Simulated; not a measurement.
# AlH3 (model cell, started as ReO3 type): a soft mode frozen in

Aim: this structure of AlH3 (model cell, started as ReO3 type) is to be tested for unstable modes, and one is followed downhill.

Method: DFT PBEsol, scalar-relativistic, plane waves, PAW.

The structure was built from a prototype and need not be the compound's stable phase.

### 1. Starting point

The structure is cubic, space group Pm-3m (No. 221). Conventional cell: a = 3.412 Å, b = 3.412 Å, c = 3.412 Å, α = 90.00°, β = 90.00°, γ = 90.00°. Nearest to Al lie 6 H at 1.71 Å. H has 2 Al at 1.71 Å nearest. Farther neighbours are not listed.

### 2. Response at finite wavevector

The cell comes from relaxations at this level that are not shown. Stability and thermal properties need the whole zone. Linear response on a 4×4×4 q mesh gives force constants as far as a supercell of that size would, and the tensors from the zone-centre run are typed in so that the long-range dipole term is interpolated apart.

Input file input.yaml:

```yaml
crystal:
  lattice:
    - [3.4120061138, 0.0, 0.0]
    - [0.0, 3.4120061138, 0.0]
    - [0.0, 0.0, 3.4120061138]
  atoms:
    - { symbol: Al, position: [0.0, 0.0, 0.0] }
    - { symbol: H, position: [0.5, 0.0, 0.0] }
    - { symbol: H, position: [0.0, 0.5, 0.0] }
    - { symbol: H, position: [0.0, 0.0, 0.5] }
kpoints:
  mp_grid: { grid: [12, 12, 12] }
hamiltonian:
  xc: pbesol
scf:
  occupations: { method: fixed }
output:
  eigenvalues: true
phonons:
  method: dfpt
  qmesh: [4, 4, 4]
  temperatures: { t_max: 1000, t_step: 50 }
  qpath:
    path:
      - [[0.0, 0.0, 0.0], [0.0, 0.5, 0.0], [0.5, 0.5, 0.0], [0.0, 0.0, 0.0], [0.5, 0.5, 0.5], [0.0, 0.5, 0.0]]
      - [[0.5, 0.5, 0.5], [0.5, 0.5, 0.0]]
    npoints: 10
  non_analytic_term:
    high_frequency_dielectric_tensor: [[4.0558, 0.0, 0.0], [0.0, 4.0558, 0.0], [0.0, 0.0, 4.0558]]
    born_effective_charges:
      - { species: Al, tensor: [[2.795, 0.0, 0.0], [0.0, 2.795, 0.0], [0.0, 0.0, 2.795]] }
      - { species: H, tensor: [[-1.6177, 0.0, 0.0], [0.0, -0.5887, 0.0], [0.0, 0.0, -0.5887]] }
      - { species: H, tensor: [[-0.5887, 0.0, 0.0], [0.0, -1.6177, 0.0], [0.0, 0.0, -0.5887]] }
      - { species: H, tensor: [[-0.5887, 0.0, 0.0], [0.0, -0.5887, 0.0], [0.0, 0.0, -1.6177]] }
    source: "zone-centre run at this cell"
```

The run is started by

```
dft run input.yaml --threads 4 --pin off --max-ram 7168MiB --backend cpu --events-out ev --progress --plain --runs-dir out
```

Numbers of over 12 decimals in the logs are rounded to 6 here.

Log:

```text
Engine: dft, aarch64-unknown-linux-gnu
Pseudopotentials: kind: paw
Pseudopotential: Al, paw, valence charge 3, recommended cutoff 420 eV (normal), Al.paw
Pseudopotential: H, paw, valence charge 1, recommended cutoff 420 eV (normal), H.paw
Functional definition: PBEsol
  exchange = pbesol_x
  correlation = pbesol_c
Crystal: 4 atoms, lattice volume = 39.722 Å³
Basis set: ecut = 420 eV, 751 PW (Γ), exchange–correlation on 48×48×48 points (8 copies of the dense FFT grid, shifted against one another)
Bands: 7, of which v1, the nominal top of the filled ones, is band 3 counted from 1 (2 counted from 0)
Symmetry: 48 space group operations
k-points: 84 of 1728
Non-local potential: Al, projectors of the file, l = 0: 2, l = 1: 2, l = 2: 1
Non-local potential: H, projectors of the file, l = 0: 2, l = 1: 1
PAW form: soft (Blöchl's): semilocal exchange-correlation on the pseudo side does not see the compensation charge
PAW frozen core: Al, regenerated for the run's functional, and the local potential with it (the file was generated under x = pbe(κ = 0.804, μ = 0.219515), c = pbe(β = 0.066725))
PAW one-centre angular grid: Al, 110 points (default); XC on 64 Gauss nodes
PAW one-centre angular grid: H, 110 points (default); XC on 64 Gauss nodes
Initial density: superposition of atomic densities (neutral atoms: chi_scale 0, normalization atom), corrected by the library's trained network
Initial wavefunctions: pseudopotential atomic-orbital guess
Functional: x = pbesol(κ = 0.804, μ = 0.123457), c = pbesol(β = 0.046)
SCF iter   1: F=—  HF=-571.346057 eV  |F-HF|=—  |Δ(HF+E_count)|=         —  Δρ=7.59e-3  dr2=1.51e-2  ethr=1.77e-3  ⟨swp⟩=4.3  Hψ=4336  notcnv=0  defer=137
preconditioner: auto → none  [insulator: Δε(μ)=0.405 eV  Ē_g=10.793 eV  n_scr=6 (ndim 8)  ℏωp=14.4 eV  f_vac=0.013  ε∞_Penn≈2.8]
SCF iter   2: F=—  HF=-571.342029 eV  |F-HF|=—  |Δ(HF+E_count)|=   4.03e-3  Δρ=2.56e-3  dr2=1.72e-3  ethr=2.52e-4  ⟨swp⟩=1.9  Hψ=1390  notcnv=0  defer=131
SCF iter   3: F=—  HF=-571.341690 eV  |F-HF|=—  |Δ(HF+E_count)|=   3.39e-4  Δρ=1.50e-4  dr2=5.60e-6  ethr=2.86e-5  ⟨swp⟩=3.0  Hψ=1013  notcnv=0  defer=163
SCF iter   4: F=—  HF=-571.341704 eV  |F-HF|=—  |Δ(HF+E_count)|=   1.45e-5  Δρ=2.77e-5  dr2=1.78e-7  ethr=9.33e-8  ⟨swp⟩=2.1  Hψ=923  notcnv=0  defer=41
SCF iter   5: F=—  HF=-571.341705 eV  |F-HF|=—  |Δ(HF+E_count)|=   6.63e-7  Δρ=2.12e-6  dr2=1.55e-9  ethr=2.96e-9  ⟨swp⟩=2.1  Hψ=831  notcnv=0
SCF iter   6: F=—  HF=-571.341705 eV  |F-HF|=—  |Δ(HF+E_count)|=   4.80e-9  Δρ=2.89e-7  dr2=3.33e-11  ethr=2.59e-11  ⟨swp⟩=2.1  Hψ=826  notcnv=0
SCF iter   7: F=-571.341705 eV  HF=-571.341705 eV  |F-HF|=0.00e0  |Δ(HF+E_count)|=  1.50e-11  Δρ=1.71e-8  dr2=6.84e-14  ethr=1.00e-12  ⟨swp⟩=6.8  Hψ=3138  notcnv=0
SCF 1 converged in 7 iterations: F = -571.341705 eV  dr2 = 6.84e-14
  greatest PAW one-centre occupation: 0.389 electrons in one spin orbital (limit 2), on the Al atom at site 0 (counted from 0), in its partial waves of l = 0
NSCF: frozen V_eff on 84 k-points
NSCF: frozen V_eff on 343 k-points
DFPT response loops at q = (0, 0, 0) (fractional): preconditioner auto → none (the input reference at scf.mixing.eps_inf says where Resta's filter doesn't serve); β = 0.50; Broyden in place of MSR1
NSCF: frozen V_eff on 1176 k-points
DFPT response loops at q = (0, 0, 0.25) (fractional): preconditioner auto → Resta (q_TF=auto, 1.991 Å⁻¹)  ε∞=11.0 (no band partly filled); β = 1.00, the filter's whole step (`scf.mixing.beta` (0.50) is not read by the response loops at its default; to damp them type it under 1.00, their step now; it binds the ground state too); Broyden in place of MSR1
NSCF: frozen V_eff on 686 k-points
DFPT response loops at q = (0, 0, -0.5) (fractional): mixed as the last ones told, above
NSCF: frozen V_eff on 2016 k-points
DFPT response loops at q = (0, 0.25, 0.25) (fractional): preconditioner auto → none (the input reference at scf.mixing.eps_inf says where Resta's filter doesn't serve); β = 0.50; Broyden in place of MSR1
NSCF: frozen V_eff on 1176 k-points
DFPT response loops at q = (0, 0.25, -0.5) (fractional): preconditioner auto → Resta (q_TF=auto, 1.991 Å⁻¹)  ε∞=11.0 (no band partly filled); β = 1.00, the filter's whole step (`scf.mixing.beta` (0.50) is not read by the response loops at its default; to damp them type it under 1.00, their step now; it binds the ground state too); Broyden in place of MSR1
NSCF: frozen V_eff on 686 k-points
DFPT response loops at q = (0, -0.5, -0.5) (fractional): mixed as the last ones told, above
NSCF: frozen V_eff on 3456 k-points
DFPT response loops at q = (0.25, 0.25, 0.25) (fractional): preconditioner auto → none (the input reference at scf.mixing.eps_inf says where Resta's filter doesn't serve); β = 0.50; Broyden in place of MSR1
NSCF: frozen V_eff on 2016 k-points
DFPT response loops at q = (0.25, 0.25, -0.5) (fractional): preconditioner auto → Resta (q_TF=auto, 1.991 Å⁻¹)  ε∞=11.0 (no band partly filled); β = 1.00, the filter's whole step (`scf.mixing.beta` (0.50) is not read by the response loops at its default; to damp them type it under 1.00, their step now; it binds the ground state too); Broyden in place of MSR1
NSCF: frozen V_eff on 1176 k-points
DFPT response loops at q = (0.25, -0.5, -0.5) (fractional): mixed as the last ones told, above
NSCF: frozen V_eff on 686 k-points
DFPT response loops at q = (-0.5, -0.5, -0.5) (fractional): preconditioner auto → none (the input reference at scf.mixing.eps_inf says where Resta's filter doesn't serve); β = 0.50; Broyden in place of MSR1
SCF converged after 7 iterations
Free energy (F): -571.341705 eV
Harris-Foulkes:  -571.341705 eV  (|F-HF|=0.00e0)
Internal energy: -571.341705 eV  (E = F + TS)
E sigma→0 (E₀):  -571.341705 eV
Fermi energy:    0.728612 eV
--- Per-component energies (eV) ---
  E_band       = -18.598061
  E_kinetic    = 65.496371
  E_local      = -63.036793  (includes V_loc(G=0)·N_el)
  E_nonlocal   = 14.156219
  E_hartree    = 17.013540
  E_xc         = -65.917779
  E_vxc        = -63.728525  (∫ρ·V_xc dr)
  E_paw        = -456.203925  (= ΣΔE_a)
  E_vpaw       = -5.508178  (= ΣTr[D̂ρ^β])
  E_aug_tail   = -0.004236  (compensation charges beyond the density's cutoff)
  E_ewald      = -82.864241
  E_core_change = 0.019139  (= ΣΔE_core)
  E_smearing   = -0.000000  (= −TS)
  E_closure    = 0.000000  (closes the sum)
  Σ components = -571.341705   (vs F -571.341705, Δ=0.00e0)
--- Band table (eV; the first three rows and the last of 84) ---
  k-point 0: bands = ["-8.0823", "0.3638", "0.3638", "6.0327", "6.0327", "6.0327", "10.4661"]
  k-point 1: bands = ["-8.0084", "0.0491", "0.3865", "6.0974", "6.0974", "6.2303", "10.7498"]
  k-point 2: bands = ["-7.7901", "-0.7317", "0.4497", "6.2872", "6.2872", "6.7103", "11.5067"]
  k-point 83: bands = ["-2.3970", "-2.3970", "-2.3970", "1.2268", "6.2766", "6.2766", "6.2766"]
--- Phonons (Γ-DFPT): 3 representative perturbations + reference (Σ response iterations 10) ---
  ASR residual: 8.009e-5 → 0.000e0 eV/Å²; symmetrization residual: 5.766e-8 eV/Å²
  ASR residual per site (eV/Å²): 8.01e-5 4.22e-5 4.22e-5 4.22e-5
  Γ frequencies (cm⁻¹): 0.00 0.00 0.00 492.27 492.27 492.27 571.66 571.66 571.66 1863.63 1863.63 1863.63
--- Phonons (arbitrary-q DFPT): 10 irreducible q on the 4×4×4 mesh ---
  q = [0.0000, 0.0000, 0.0000] (star 1, of the zone-centre solve; hermiticity 9.43e-9, symmetrization 3.49e-15): -0.00 0.00 0.00 492.27 492.27 492.27 571.66 571.66 571.66 1863.63 1863.63 1863.63
  q = [0.0000, 0.0000, 0.2500] (star 6, 7 solved perturbations in 3612 linear systems a pass and spin channel, the states on 588 of 1728 k-point pairs; hermiticity 1.14e-8, symmetrization 3.39e-15): 103.27 103.27 248.02 516.32 516.32 582.19 582.19 591.26 762.54 1867.31 1867.31 2047.54
  q = [0.0000, 0.0000, -0.5000] (star 3, 7 solved perturbations in 2107 linear systems a pass and spin channel, the states on 343 of 1728 k-point pairs; hermiticity 7.92e-9, symmetrization 1.31e-10): 139.86 139.86 353.77 537.97 537.97 591.44 591.44 605.49 767.74 1870.79 1870.79 2036.37
  q = [0.0000, 0.2500, 0.2500] (star 12, 7 solved perturbations in 6132 linear systems a pass and spin channel, the states on 1008 of 1728 k-point pairs; hermiticity 8.46e-9, symmetrization 1.10e-15): 139.71 219.20 281.78 403.01 547.58 587.32 590.14 660.60 779.96 1758.62 1870.71 2080.71
  q = [0.0000, 0.2500, -0.5000] (star 12, 12 solved perturbations on 588 of 1728 k-point pairs; hermiticity 8.60e-9, symmetrization 1.09e-10): 163.29 242.41 287.73 397.36 571.82 598.10 615.50 683.55 795.59 1704.88 1874.05 2084.69
  q = [0.0000, -0.5000, -0.5000] (star 3, 7 solved perturbations in 2107 linear systems a pass and spin channel, the states on 343 of 1728 k-point pairs; hermiticity 8.38e-9, symmetrization 4.19e-9): -314.24 180.26 378.42 378.42 604.75 604.75 684.65 684.65 824.40 1514.79 1877.52 2100.54
  q = [0.2500, 0.2500, 0.2500] (star 8, 3 solved perturbations in 3600 linear systems a pass and spin channel, the states on 1728 of 1728 k-point pairs; hermiticity 3.22e-9, symmetrization 3.35e-15): 227.04 227.04 321.99 354.82 426.36 426.36 722.86 722.86 788.50 1761.01 1761.01 2110.60
  q = [0.2500, 0.2500, -0.5000] (star 12, 7 solved perturbations in 6132 linear systems a pass and spin channel, the states on 1008 of 1728 k-point pairs; hermiticity 6.47e-9, symmetrization 1.45e-9): 222.06 247.49 253.12 322.85 412.57 476.66 735.99 764.27 801.19 1685.51 1763.32 2119.79
  q = [0.2500, -0.5000, -0.5000] (star 6, 7 solved perturbations in 3612 linear systems a pass and spin channel, the states on 588 of 1728 k-point pairs; hermiticity 8.73e-9, symmetrization 2.67e-9): -314.57 232.99 232.99 324.59 454.60 454.60 780.21 780.21 820.31 1552.21 1744.71 2134.86
  q = [-0.5000, -0.5000, -0.5000] (star 1, 3 solved perturbations in 735 linear systems a pass and spin channel, the states on 343 of 1728 k-point pairs; hermiticity 3.78e-11, symmetrization 2.09e-11): -314.74 -314.74 -314.74 430.94 430.94 430.94 815.23 815.23 815.23 1583.53 1583.53 2152.05
  sum rule: each row above includes the acoustic sum rule's correction from the zone centre's row sums; it moved no ω² by more than (3.38 cm⁻¹)²
  mesh force constants: q→R imaginary residual 3.09e-43; ASR residual 8.009e-5 → 0.000e0 eV/Å²; symmetrization residual 1.599e-14 eV/Å²
  interpolated dispersion: 63 rows × 12 modes
  density of states and harmonic sums: on the 20×20×20 q-mesh, interpolated from the force constants of a 4×4×4 supercell (with the dipole–dipole term of supplied tensors)
  largest difference from the sums on the solved wave vectors: F 4.29e-3 eV, S 1.32e-5 and C_V 9.29e-6 eV/K
  zero-point energy: 0.608012 eV/cell   skipped modes (ω ≤ 0): 122, of them read as no rigid motion or as one in doubt: 119 (3.400e-1 modes/cell left out, lowest -314.74 cm⁻¹)   left out of the sums: 2.84e-2 of the cell's modes: C_V's classical limit lies that fraction below 3 k_B per atom; for a crystal, a wire or a layer, F and S can be off by more, and a phonons.interpolated_qmesh denser along its periods is the remedy for the sampling
```

The job ended after 91 s (4 threads of Arm Neoverse V2, shared host; peak memory 1.2 GiB).

Reading the cycles: dr2 is the Hartree energy of the density residual (eV), the measure of convergence; HF is the Harris–Foulkes estimate of the energy, which meets the free energy F at convergence.

This step gave:

| Property | Result |
| --- | --- |
| gap on the k-mesh | 0.4982 eV |
| volume per atom | 9.930 Å³ |
| sum-rule residual before enforcement | 8.01e-5 eV/Å² |
| lowest frequency on the path | -314.7 cm⁻¹ |
| point group | m-3m |
| highest frequency on the path or at a solved wavevector | 2152 cm⁻¹ |
| highest optical mode at the zone centre (no LO-TO term) | 1864 cm⁻¹ |
| lowest optical zone-centre mode | 492.3 cm⁻¹ |
| lowest mode on the q mesh (acoustic modes at Γ apart) | -314.7 cm⁻¹ |

Frequencies (cm⁻¹) solved at each irreducible wavevector; negative means imaginary. Frequencies by wavevector, by row:

```
q in reciprocal lattice units  star  mode 1  mode 2  mode 3  mode 4  mode 10  mode 11  mode 12
                        0 0 0     1       0       0       0   492.3     1864     1864     1864
                     0 0 0.25     6   103.3   103.3     248   516.3     1867     1867     2048
                     0 0 -0.5     3   139.9   139.9   353.8     538     1871     1871     2036
                  0 0.25 0.25    12   139.7   219.2   281.8     403     1759     1871     2081
                  0 0.25 -0.5    12   163.3   242.4   287.7   397.4     1705     1874     2085
                  0 -0.5 -0.5     3  -314.2   180.3   378.4   378.4     1515     1878     2100
               0.25 0.25 0.25     8     227     227     322   354.8     1761     1761     2111
               0.25 0.25 -0.5    12   222.1   247.5   253.1   322.9     1686     1763     2120
               0.25 -0.5 -0.5     6  -314.6     233     233   324.6     1552     1745     2135
               -0.5 -0.5 -0.5     1  -314.7  -314.7  -314.7   430.9     1584     1584     2152
```

Interpolated from a 4×4×4 q mesh, with the LO-TO term (at Γ the limit along the path; where Γ stands inside the path, tables give the limit on arrival). Phonon branches along the path, in cm⁻¹:

```
    point  branch 1  branch 2  branch 3  branch 4  branch 9  branch 10  branch 11  branch 12
        Γ         0         0         0       492       757       1864       1864       2058
  halfway       103       103       248       516       762       1867       1867       2048
        X       140       140       354       538       768       1871       1871       2036
  halfway       163       242       288       397       796       1705       1874       2085
        M      -314       180       378       378       824       1515       1878       2100
  halfway       140       219       282       403       780       1759       1871       2081
        Γ         0         0         0       492       757       1864       1864       2058
  halfway       227       227       322       355       788       1761       1761       2111
        R      -315      -315      -315       431       815       1584       1584       2152
  halfway       222       248       253       323       801       1686       1763       2120
        X       140       140       354       538       768       1871       1871       2036
jump to R      -315      -315      -315       431       815       1584       1584       2152
  halfway      -315       233       233       325       820       1552       1745       2135
        M      -314       180       378       378       824       1515       1878       2100
```

Symmetry leaves 10 wavevectors to solve. The lowest mode among them, the acoustic zeros apart, lies at q = (-0.5, -0.5, -0.5) and is imaginary, 314.7i cm⁻¹, so the energy falls along it.

### 3. The mode frozen in, largest atomic shift 0 Å

The mode followed lies at q = (-0.5, -0.5, -0.5) with frequency 314.7i cm⁻¹ and is 3-fold degenerate, the softest among the wavevectors solved. At small amplitude the distorted cell has space group no. 140 by a symmetry search on the positions. The undistorted cell that holds it gives the zero of energy on the same k mesh.

System of this step: AlH3 (model cell, started as ReO3 type). The structure is cubic, space group Pm-3m (No. 221). The conventional cell has a = 3.412 Å, b = 3.412 Å, c = 3.412 Å, α = 90.00°, β = 90.00°, γ = 90.00°. Al has 6 H at 1.71 Å nearest. Nearest to H lie 2 Al at 1.71 Å. Farther neighbours are not listed.

Input file input.yaml:

```yaml
crystal:
  lattice:
    - [3.4120061138, 3.4120061138, 0.0]
    - [3.4120061138, 0.0, 3.4120061138]
    - [3.4120061138, 0.0, -3.4120061138]
  atoms:
    - { symbol: Al, position: [0.0, 0.0, 0.0] }
    - { symbol: Al, position: [0.0, 0.5, 0.5] }
    - { symbol: H, position: [0.0, 0.25, 0.25] }
    - { symbol: H, position: [0.0, 0.75, 0.75] }
    - { symbol: H, position: [0.5, 0.25, 0.25] }
    - { symbol: H, position: [0.5, 0.75, 0.75] }
    - { symbol: H, position: [0.0, 0.25, 0.75] }
    - { symbol: H, position: [0.0, 0.75, 0.25] }
kpoints:
  mp_grid: { grid: [10, 10, 10] }
hamiltonian:
  xc: pbesol
scf:
  occupations: { method: gaussian, width: 0.02 }
output:
  forces: true
  stress: true
  eigenvalues: true
```

Log:

```text
[...]
Crystal: 8 atoms, lattice volume = 79.444 Å³
Basis set: ecut = 420 eV, 1471 PW (Γ), exchange–correlation on 72×72×72 points (8 copies of the dense FFT grid, shifted against one another)
Bands: 14, of which v1, the nominal top of the filled ones, is band 6 counted from 1 (5 counted from 0)
Symmetry: 96 space group operations
[...]
k-points: 47 of 1000
[...]
k-point 0: bands = [... 2 lower, -2.3970, -2.3970, 0.3638, 0.3638, 1.2268, 6.0327, 6.0327, 6.0327, ... 3 higher]
  k-point 1: bands = [... 2 lower, -2.3671, -2.3671, 0.2055, 0.2055, 1.5669, 5.8277, 6.2583, 6.3188, ... 3 higher]
  k-point 2: bands = [... 2 lower, -2.2730, -2.2730, -0.1852, -0.1852, 2.2758, 5.3559, 6.3446, 6.8240, ... 3 higher]
  k-point 46: bands = [... 2 lower, -3.6035, -3.3650, -1.3236, -0.3064, 5.8112, 7.0821, 7.1330, 7.2152, ... 3 higher]
[key lines of the parts left out:]
SCF converged after 6 iterations
Free energy (F): -1142.683421 eV
Fermi energy:    0.978126 eV
P = ⅓ Tr σ = -0.0010 GPa (-0.010 kbar)
```

Run time: 0.74 s. Hardware: 4 threads; peak memory 0.35 GiB.

Numbers from this step:

- pressure: -9.96e-4 GPa
- gap on the k-mesh: 0.4981 eV
- energy from the undistorted cell: 0 meV/atom

At this level the gap is 0.50 eV on the k-mesh of the self-consistent run, which can miss the band edges.

[end of part 1 of 3]

[Logs are printed without paths, hosts, clocks, repeated set-up lines and the standing remarks that a program may print on its own settings, such as how far it seeks lower states.]

[Hosts, paths, dates, database ids (printed as entryN), source tags and the programs' standing remarks are cut or masked in the printed files.]
